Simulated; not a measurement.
# Cl on Ag(111): change of the work function

Wanted: Δφ(θ) for Cl/Ag(111), starting from the fcc site.

Calculated with an electronic-structure code; plane-wave DFT, PBE, built-in PAW.

## 1. The structure

The cell holds 4 atoms: 4 Ag. Its edges and angles: a = 2.892 Å, b = 2.892 Å, c = 25.084 Å, α = 90.0°, β = 90.0°, γ = 60.0°. Vacuum lies along c.

## 2. The clean slab

The bare slab comes first, as the zero from which every change is counted. The two lowest layers are held at bulk places and the upper ones relax. The dipole correction removes the false field that a one-sided slab makes across the periodic vacuum, so each face gets a flat vacuum level of its own.

Contents of input.yaml:

```yaml
crystal:
  lattice:
    - [2.8920667351, 0.0, 0.0]
    - [1.4460333675, 2.504603262, 0.0]
    - [0.0, 0.0, 25.084087803]
  atoms:
    - { symbol: Ag, position: [0.0, 0.0, 0.3587931947] }
    - { symbol: Ag, position: [0.3333333333, 0.3333333333, 0.4529310649] }
    - { symbol: Ag, position: [0.6666666667, 0.6666666667, 0.5470689351] }
    - { symbol: Ag, position: [0.0, 0.0, 0.6412068053] }
kpoints:
  mp_grid: { grid: [12, 12, 1] }
hamiltonian:
  xc: pbe
scf:
  occupations: { method: fermi_dirac, width: 0.1 }
  convergence: { dr2_threshold: 1.0e-08 }
efield:
  axis: 3
  dipole_correction: true
  ramp_position: 0.97
  ramp_width: 0.06
relax:
  f_tol: 0.02
  max_steps: 60
  constraints: [{ sites: [0, 1] }]
output:
  write_potential: true
  write_density: true
  volumetric_format: npy
```

Launch:

```console
$ dft run input.yaml --threads 4 --pin off --max-ram 16384MiB --backend cpu --events-out ev --progress --plain --runs-dir out
```

Numbers of over 12 decimals in the logs are rounded to 6 here.

The program printed:

```text
Engine: dft, aarch64-unknown-linux-gnu
Pseudopotentials: kind: paw
Pseudopotential: Ag, paw, valence charge 19, recommended cutoff 420 eV (normal), Ag.paw
Functional definition: PBE
  parameter kappa = 0.804
  parameter beta = 0.066725
  exchange = pbe_x(kappa = kappa, mu = beta*pi^2/3)
  correlation = pbe_c(beta = beta)
Crystal: 4 atoms, lattice volume = 181.696 Å³
Basis set: ecut = 420 eV, 3551 PW (Γ), exchange–correlation on 40×40×360 points (8 copies of the dense FFT grid, shifted against one another)
Bands: 46, of which v1, the nominal top of the filled ones, is band 38 counted from 1 (37 counted from 0)
Symmetry: 6 space group operations
k-points: 19 of 144 (time reversal used)
Non-local potential: Ag, projectors of the file, l = 0: 3, l = 1: 2, l = 2: 2, l = 3: 1
PAW form: soft (Blöchl's): semilocal exchange-correlation on the pseudo side does not see the compensation charge
PAW one-centre angular grid: Ag, 590 points (default); XC on 64 Gauss nodes
Initial density: superposition of atomic densities (neutral atoms: chi_scale 0, normalization atom), corrected by the library's trained network
Initial wavefunctions: pseudopotential atomic-orbital guess
Functional: x = pbe(κ = 0.804, μ = 0.219515), c = pbe(β = 0.066725)
SCF iter   1: F=—  HF=-30361.536039 eV  |F-HF|=—  |Δ(HF+E_count)|=         —  Δρ=1.43e-3  dr2=2.13e-2  ethr=1.77e-3  p=0.000 e·Å  D=4.57e-14 V/Å  ΔV_dip=-0.00 eV  dr2_dipole=1.51e-9  V_vac-E_F(+/−)=4.39/4.39 eV  ⟨swp⟩=7.4  Hψ=3672  notcnv=0  defer=12
efield: sawtooth ramp at fractional position 0.9700 (set: `efield.ramp_position`, or a place that a band, a saddle search or an elastic batch's reference lends), width 0.0600; the density the first Hamiltonian is built on has a dipole p = 0.000 e·Å; the dipole correction subtracts the counter field D = 4.57e-14 V/Å, which shifts the + side's vacuum level by -0.00 eV against the − side's; the planar-averaged density in the ramp window peaks in size at 3.3e-6 e/Å³
preconditioner: auto → LDOS  [metal: Δε(μ)=0.132 eV  Ē_g=9.346 eV  σ=0.100 eV  W_gap=0.32  n_scr=18 (ndim 8)  ℏωp=18.3 eV  f_vac=0.583  D(μ)=0.82/eV (n_scr^D=6)  β→1.0]
SCF iter   2: F=—  HF=-30361.540494 eV  |F-HF|=—  |Δ(HF+E_count)|=   4.46e-3  Δρ=1.71e-3  dr2=1.09e-2  ethr=2.80e-5  p=-0.000 e·Å  D=-9.70e-6 V/Å  ΔV_dip=0.00 eV  dr2_dipole=2.60e-10  V_vac-E_F(+/−)=4.43/4.43 eV  ⟨swp⟩=2.2  Hψ=1740  notcnv=0  defer=25
SCF iter   3: F=—  HF=-30361.538916 eV  |F-HF|=—  |Δ(HF+E_count)|=   1.58e-3  Δρ=5.15e-4  dr2=3.95e-4  ethr=1.43e-5  p=-0.000 e·Å  D=-2.40e-6 V/Å  ΔV_dip=0.00 eV  dr2_dipole=6.36e-10  V_vac-E_F(+/−)=4.45/4.45 eV  ⟨swp⟩=2.0  Hψ=1312  notcnv=0  defer=25
SCF iter   4: F=—  HF=-30361.538833 eV  |F-HF|=—  |Δ(HF+E_count)|=   8.26e-5  Δρ=7.08e-5  dr2=1.22e-5  ethr=5.20e-7  p=-0.000 e·Å  D=-1.66e-6 V/Å  ΔV_dip=0.00 eV  dr2_dipole=2.09e-10  V_vac-E_F(+/−)=4.45/4.45 eV  ⟨swp⟩=3.2  Hψ=1672  notcnv=0  defer=25
SCF iter   5: F=—  HF=-30361.538818 eV  |F-HF|=—  |Δ(HF+E_count)|=   1.50e-5  Δρ=2.65e-5  dr2=1.77e-6  ethr=1.60e-8  p=-0.000 e·Å  D=-4.26e-8 V/Å  ΔV_dip=0.00 eV  dr2_dipole=2.43e-12  V_vac-E_F(+/−)=4.45/4.45 eV  ⟨swp⟩=2.6  Hψ=1527  notcnv=0  defer=25
SCF iter   6: F=—  HF=-30361.538866 eV  |F-HF|=—  |Δ(HF+E_count)|=   4.84e-5  Δρ=9.20e-6  dr2=1.40e-7  ethr=2.33e-9  p=0.000 e·Å  D=9.11e-8 V/Å  ΔV_dip=-0.00 eV  dr2_dipole=3.10e-13  V_vac-E_F(+/−)=4.46/4.46 eV  ⟨swp⟩=2.1  Hψ=1220  notcnv=0  defer=25
SCF iter   7: F=—  HF=-30361.538866 eV  |F-HF|=—  |Δ(HF+E_count)|=   3.56e-8  Δρ=3.14e-6  dr2=2.09e-8  ethr=1.84e-10  p=0.000 e·Å  D=3.63e-8 V/Å  ΔV_dip=-0.00 eV  dr2_dipole=4.86e-13  V_vac-E_F(+/−)=4.46/4.46 eV  ⟨swp⟩=2.4  Hψ=1593  notcnv=0  defer=25
SCF iter   8: F=-30361.538866 eV  HF=-30361.538866 eV  |F-HF|=2.70e-9  |Δ(HF+E_count)|=   5.37e-9  Δρ=6.78e-7  dr2=5.63e-10  ethr=1.32e-11  p=-0.000 e·Å  D=-3.59e-9 V/Å  ΔV_dip=0.00 eV  dr2_dipole=3.26e-14  V_vac-E_F(+/−)=4.46/4.46 eV  ⟨swp⟩=8.7  Hψ=5215  notcnv=0
SCF 1 converged in 8 iterations: F = -30361.538866 eV  dr2 = 5.63e-10
  greatest PAW one-centre occupation: 1.000 electrons in one spin orbital (limit 2), on the Ag atom at site 1 (counted from 0), in its partial waves of l = 0
relax step   1: F+E_penalty+E_count = -30361.53886649 eV  Δ(F+E_penalty+E_count) = +0.000e0 eV  max|allowed force component| = 1.394e-1 eV/Å  Δτ_max = 0.0000 Å  (8 SCF iters, accepted)
Initial density: handed on by an earlier stage of this run
Initial wavefunctions: those handed on with the density
iter 1 solved again at ethr=1.65e-5 eV; its pass at ethr=3.10e-3 eV (dr2=1.25e-2 eV) is discarded
SCF iter   1: F=—  HF=-30361.545693 eV  |F-HF|=—  |Δ(HF+E_count)|=         —  Δρ=2.56e-3  dr2=1.12e-2  ethr=1.65e-5  p=-0.000 e·Å  D=-2.39e-8 V/Å  ΔV_dip=0.00 eV  dr2_dipole=8.08e-5  V_vac-E_F(+/−)=4.45/4.45 eV  ⟨swp⟩=2.0  Hψ=3443  notcnv=0  defer=33
efield: sawtooth ramp at fractional position 0.9700 (set: `efield.ramp_position`, or a place that a band, a saddle search or an elastic batch's reference lends), width 0.0600; the density the first Hamiltonian is built on has a dipole p = -0.000 e·Å; the dipole correction subtracts the counter field D = -2.39e-8 V/Å, which shifts the + side's vacuum level by +0.00 eV against the − side's; the planar-averaged density in the ramp window peaks in size at 6.5e-7 e/Å³
preconditioner: auto → LDOS  [metal: Δε(μ)=0.209 eV  Ē_g=9.267 eV  σ=0.100 eV  W_gap=0.48  n_scr=18 (ndim 8)  ℏωp=18.3 eV  f_vac=0.579  D(μ)=0.92/eV (n_scr^D=6)  β→1.0]
SCF iter   2: F=—  HF=-30361.545710 eV  |F-HF|=—  |Δ(HF+E_count)|=   1.70e-5  Δρ=2.20e-3  dr2=1.62e-2  ethr=1.47e-5  p=0.001 e·Å  D=1.26e-3 V/Å  ΔV_dip=-0.03 eV  dr2_dipole=1.53e-3  V_vac-E_F(+/−)=4.40/4.43 eV  ⟨swp⟩=2.1  Hψ=1485  notcnv=0  defer=33
SCF iter   3: F=—  HF=-30361.542220 eV  |F-HF|=—  |Δ(HF+E_count)|=   3.49e-3  Δρ=4.16e-4  dr2=3.20e-4  ethr=1.47e-5  p=-0.002 e·Å  D=-1.87e-3 V/Å  ΔV_dip=0.05 eV  dr2_dipole=4.02e-5  V_vac-E_F(+/−)=4.49/4.44 eV  ⟨swp⟩=2.0  Hψ=1399  notcnv=0  defer=33
SCF iter   4: F=—  HF=-30361.542196 eV  |F-HF|=—  |Δ(HF+E_count)|=   2.40e-5  Δρ=2.30e-4  dr2=1.11e-4  ethr=4.21e-7  p=-0.001 e·Å  D=-1.01e-3 V/Å  ΔV_dip=0.03 eV  dr2_dipole=2.24e-7  V_vac-E_F(+/−)=4.47/4.44 eV  ⟨swp⟩=2.2  Hψ=1528  notcnv=0  defer=33
SCF iter   5: F=—  HF=-30361.542168 eV  |F-HF|=—  |Δ(HF+E_count)|=   2.84e-5  Δρ=3.25e-5  dr2=3.43e-6  ethr=1.46e-7  p=-0.001 e·Å  D=-1.14e-3 V/Å  ΔV_dip=0.03 eV  dr2_dipole=7.57e-7  V_vac-E_F(+/−)=4.47/4.44 eV  ⟨swp⟩=2.0  Hψ=1327  notcnv=0  defer=33
SCF iter   6: F=—  HF=-30361.542212 eV  |F-HF|=—  |Δ(HF+E_count)|=   4.44e-5  Δρ=1.26e-5  dr2=3.00e-7  ethr=4.51e-9  p=-0.001 e·Å  D=-1.17e-3 V/Å  ΔV_dip=0.03 eV  dr2_dipole=8.95e-9  V_vac-E_F(+/−)=4.47/4.44 eV  ⟨swp⟩=2.0  Hψ=1297  notcnv=0  defer=33
SCF iter   7: F=—  HF=-30361.542212 eV  |F-HF|=—  |Δ(HF+E_count)|=   9.42e-8  Δρ=3.85e-6  dr2=3.53e-8  ethr=3.94e-10  p=-0.001 e·Å  D=-1.17e-3 V/Å  ΔV_dip=0.03 eV  dr2_dipole=3.57e-12  V_vac-E_F(+/−)=4.47/4.44 eV  ⟨swp⟩=2.0  Hψ=1501  notcnv=0  defer=33
SCF iter   8: F=-30361.542212 eV  HF=-30361.542212 eV  |F-HF|=3.05e-9  |Δ(HF+E_count)|=   2.53e-8  Δρ=8.96e-7  dr2=1.20e-9  ethr=1.32e-11  p=-0.001 e·Å  D=-1.16e-3 V/Å  ΔV_dip=0.03 eV  dr2_dipole=2.29e-11  V_vac-E_F(+/−)=4.47/4.44 eV  ⟨swp⟩=9.0  Hψ=5321  notcnv=0
SCF 2 converged in 8 iterations: F = -30361.542212 eV  dr2 = 1.20e-9
relax step   2: F+E_penalty+E_count = -30361.54221216 eV  Δ(F+E_penalty+E_count) = -3.346e-3 eV  max|allowed force component| = 5.879e-2 eV/Å  Δτ_max = 0.1208 Å  (8 SCF iters, accepted)
SCF iter   1: F=—  HF=-30361.543977 eV  |F-HF|=—  |Δ(HF+E_count)|=         —  Δρ=9.71e-4  dr2=1.77e-3  ethr=2.01e-5  p=-0.001 e·Å  D=-1.16e-3 V/Å  ΔV_dip=0.03 eV  dr2_dipole=5.25e-5  V_vac-E_F(+/−)=4.48/4.45 eV  ⟨swp⟩=3.8  Hψ=2048  notcnv=0  defer=33
efield: sawtooth ramp at fractional position 0.9700 (set: `efield.ramp_position`, or a place that a band, a saddle search or an elastic batch's reference lends), width 0.0600; the density the first Hamiltonian is built on has a dipole p = -0.001 e·Å; the dipole correction subtracts the counter field D = -1.16e-3 V/Å, which shifts the + side's vacuum level by +0.03 eV against the − side's; the planar-averaged density in the ramp window peaks in size at 7.8e-7 e/Å³
preconditioner: auto → LDOS  [metal: Δε(μ)=0.206 eV  Ē_g=9.288 eV  σ=0.100 eV  W_gap=0.47  n_scr=18 (ndim 8)  ℏωp=18.3 eV  f_vac=0.581  D(μ)=0.89/eV (n_scr^D=6)  β→1.0]
SCF iter   2: F=—  HF=-30361.544031 eV  |F-HF|=—  |Δ(HF+E_count)|=   5.33e-5  Δρ=9.28e-4  dr2=2.53e-3  ethr=2.33e-6  p=-0.002 e·Å  D=-1.70e-3 V/Å  ΔV_dip=0.04 eV  dr2_dipole=3.84e-5  V_vac-E_F(+/−)=4.50/4.46 eV  ⟨swp⟩=2.7  Hψ=1897  notcnv=0  defer=33
SCF iter   3: F=—  HF=-30361.543457 eV  |F-HF|=—  |Δ(HF+E_count)|=   5.73e-4  Δρ=1.90e-4  dr2=6.10e-5  ethr=2.33e-6  p=-0.001 e·Å  D=-6.14e-4 V/Å  ΔV_dip=0.02 eV  dr2_dipole=4.87e-6  V_vac-E_F(+/−)=4.47/4.45 eV  ⟨swp⟩=2.0  Hψ=1396  notcnv=0  defer=33
SCF iter   4: F=—  HF=-30361.543444 eV  |F-HF|=—  |Δ(HF+E_count)|=   1.35e-5  Δρ=8.92e-5  dr2=1.40e-5  ethr=8.03e-8  p=-0.001 e·Å  D=-8.67e-4 V/Å  ΔV_dip=0.02 eV  dr2_dipole=8.57e-9  V_vac-E_F(+/−)=4.47/4.45 eV  ⟨swp⟩=2.5  Hψ=1546  notcnv=0  defer=33
SCF iter   5: F=—  HF=-30361.543441 eV  |F-HF|=—  |Δ(HF+E_count)|=   2.96e-6  Δρ=1.46e-5  dr2=9.74e-7  ethr=1.84e-8  p=-0.001 e·Å  D=-8.27e-4 V/Å  ΔV_dip=0.02 eV  dr2_dipole=2.55e-7  V_vac-E_F(+/−)=4.47/4.45 eV  ⟨swp⟩=2.0  Hψ=1332  notcnv=0  defer=33
SCF iter   6: F=—  HF=-30361.543462 eV  |F-HF|=—  |Δ(HF+E_count)|=   2.13e-5  Δρ=4.76e-6  dr2=6.36e-8  ethr=1.28e-9  p=-0.001 e·Å  D=-8.00e-4 V/Å  ΔV_dip=0.02 eV  dr2_dipole=9.83e-9  V_vac-E_F(+/−)=4.47/4.45 eV  ⟨swp⟩=2.0  Hψ=1200  notcnv=0  defer=33
SCF iter   7: F=—  HF=-30361.543462 eV  |F-HF|=—  |Δ(HF+E_count)|=   2.79e-8  Δρ=1.89e-6  dr2=1.05e-8  ethr=1.32e-11  p=-0.001 e·Å  D=-7.97e-4 V/Å  ΔV_dip=0.02 eV  dr2_dipole=1.56e-11  V_vac-E_F(+/−)=4.47/4.45 eV  ⟨swp⟩=9.1  Hψ=5612  notcnv=0
SCF iter   8: F=-30361.543462 eV  HF=-30361.543462 eV  |F-HF|=1.14e-9  |Δ(HF+E_count)|=   4.16e-9  Δρ=4.66e-7  dr2=2.72e-10  ethr=1.32e-11  p=-0.001 e·Å  D=-7.96e-4 V/Å  ΔV_dip=0.02 eV  dr2_dipole=1.28e-13  V_vac-E_F(+/−)=4.47/4.45 eV  ⟨swp⟩=8.2  Hψ=5047  notcnv=0
SCF 3 converged in 8 iterations: F = -30361.543462 eV  dr2 = 2.72e-10
relax step   3: F+E_penalty+E_count = -30361.54346218 eV  Δ(F+E_penalty+E_count) = -1.250e-3 eV  max|allowed force component| = 3.526e-3 eV/Å  Δτ_max = 0.0437 Å  (8 SCF iters, accepted)
NSCF: frozen V_eff on 19 k-points
the band table was solved once a step of the walk had ended and its energy, with any forces and stress, was formed, with the checks that follow a solve (4634 applications of the Hamiltonian). They found nothing against the state; the energy, forces and stress were not computed again (output.eigenvalues in the input reference)
SCF converged after 8 iterations
Free energy (F): -30361.543462 eV
Harris-Foulkes:  -30361.543462 eV  (|F-HF|=1.14e-9)
Internal energy: -30361.511446 eV  (E = F + TS)
E sigma→0 (E₀):  -30361.527454 eV
Entropy (-TS):   -0.032016 eV (-8.004 meV/atom)
Fermi energy:    3.774940 eV
Dipole field:    D = -0.000797 V/Å  (p = -0.000800 e·Å, saw-weighted, corrected)
Work function:   Φ+ = 4.4694 eV   Φ− = 4.4494 eV
Levels:          The Fermi level and band energies are counted from a zero that moves with the ramp; work functions are not
--- Per-component energies (eV) ---
  E_band       = -1960.547772
  E_kinetic    = 2109.099074
  E_local      = -128020.276721  (includes V_loc(G=0)·N_el)
  E_nonlocal   = 320.756909
  E_hartree    = 63107.808712
  E_xc         = -738.272181
  E_vxc        = -937.843934  (∫ρ·V_xc dr)
  E_paw        = -15609.056264  (= ΣΔE_a)
  E_vpaw       = -1647.903651  (= ΣTr[D̂ρ^β])
  E_aug_tail   = 0.001306  (compensation charges beyond the density's cutoff)
  E_efield     = 0.000000  (sawtooth field / dipole correction)
  E_vefield    = 0.001582  (∫n·V_field dr)
  E_ewald      = 48468.427718
  E_smearing   = -0.032016  (= −TS)
  E_closure    = -0.000000  (closes the sum)
  Σ components = -30361.543462   (vs F -30361.543462, Δ=0.00e0)
--- Forces (eV/Å), atoms counted from 1 ---
  atom   1  Ag    -0.00000000     0.00000000    -0.13252267
  atom   2  Ag     0.00000000    -0.00000000     0.12981901
  atom   3  Ag    -0.00000000    -0.00000000     0.00352623
  atom   4  Ag    -0.00000000     0.00000000    -0.00082127
  max |Σ_I F_I| component: 1.31e-6 eV/Å
--- Band table (eV; the first three rows and the last of 19) ---
  k-point 0: bands = [... 34 lower, 0.3804, 0.4880, 0.4880, 0.7234, 0.7234, 2.7357, 3.9494, 7.7601, ... 4 higher]
  k-point 1: bands = [... 34 lower, 0.3192, 0.4035, 0.4876, 0.7293, 1.0045, 3.0032, 4.3438, 7.8970, ... 4 higher]
  k-point 2: bands = [... 34 lower, 0.1786, 0.4121, 0.4831, 0.7430, 1.5725, 3.6517, 5.3129, 8.3086, ... 4 higher]
  k-point 18: bands = [... 34 lower, 0.6631, 0.6714, 7.1502, 7.3285, 7.3357, 8.0731, 8.0825, 8.4313, ... 4 higher]
--- Relaxed structure (3 steps of the walk, 3 accepted, 0 SCFs on fresh bases) ---
  F+E_penalty+E_count = -30361.54346218 eV   max|allowed force component| = 3.526e-3 eV/Å
  atoms:
    - { symbol: Ag, position: [0.0, 0.0, 0.3587931947] }
    - { symbol: Ag, position: [0.333333, 0.333333, 0.452931] }
    - { symbol: Ag, position: [0.666667, 0.666667, 0.548158] }
    - { symbol: Ag, position: [2.5445411143007138e-18, -1.1400014308197316e-18, 0.644283] }
```

Elapsed: 12 s, on 4 threads of Arm Neoverse V1, shared host; peak memory 0.51 GiB.

The steps of the relaxation:

```csv
step,energy less that of the first step (eV),largest force component (eV/Å)
1,0.0000,0.1394
2,-0.0033,0.0588
3,-0.0046,0.0035
```

The run keeps the 6 symmetry operations that it works with, so distortions that break them were not tested.

The atoms that moved most (Å):

```csv
atom,dx,dy,dz,length
Ag4,0.000,0.000,0.077,0.077
Ag3,0.000,0.000,0.027,0.027
```

Numbers from this step:

```
energy at zero smearing   : -30361.5275 eV
work function, upper face : 4.469 eV
dipole along the normal   : -8.00e-4 e·Å
```

Running mean over 2.361 Å of the planar mean; the ramp of the sawtooth is left out. Table of electron's electrostatic potential energy less the Fermi level by z:

```csv
z (Å),electron's electrostatic potential energy less the Fermi level (eV)
4,4.45
5,4.44
6,4.38
7,3.48
8,-2.25
9,-5.85
10,-6.03
11,-6.05
12,-5.92
13,-5.89
14,-5.97
15,-5.68
16,-5.86
17,-3.28
18,2.97
19,4.36
20,4.46
21,4.47
22,4.47
```

The relaxation took 3 steps and lowered the energy by 0.0046 eV; the largest force on the free atoms ends at 0.0035 eV/Å.

The work function of the upper face is 4.47 eV.

[end of part 1 of 4]

[Logs are printed without paths, hosts, clocks, repeated set-up lines and the standing remarks that a program may print on its own settings, such as how far it seeks lower states.]

[Hosts, paths, dates, database ids (printed as entryN), source tags and the programs' standing remarks are cut or masked in the printed files.]

[Maps of the electrostatic potential energy from the program leave out the sawtooth potential of an applied field or a dipole correction, so their vacuum need not be flat; planar profiles and work functions include it.]
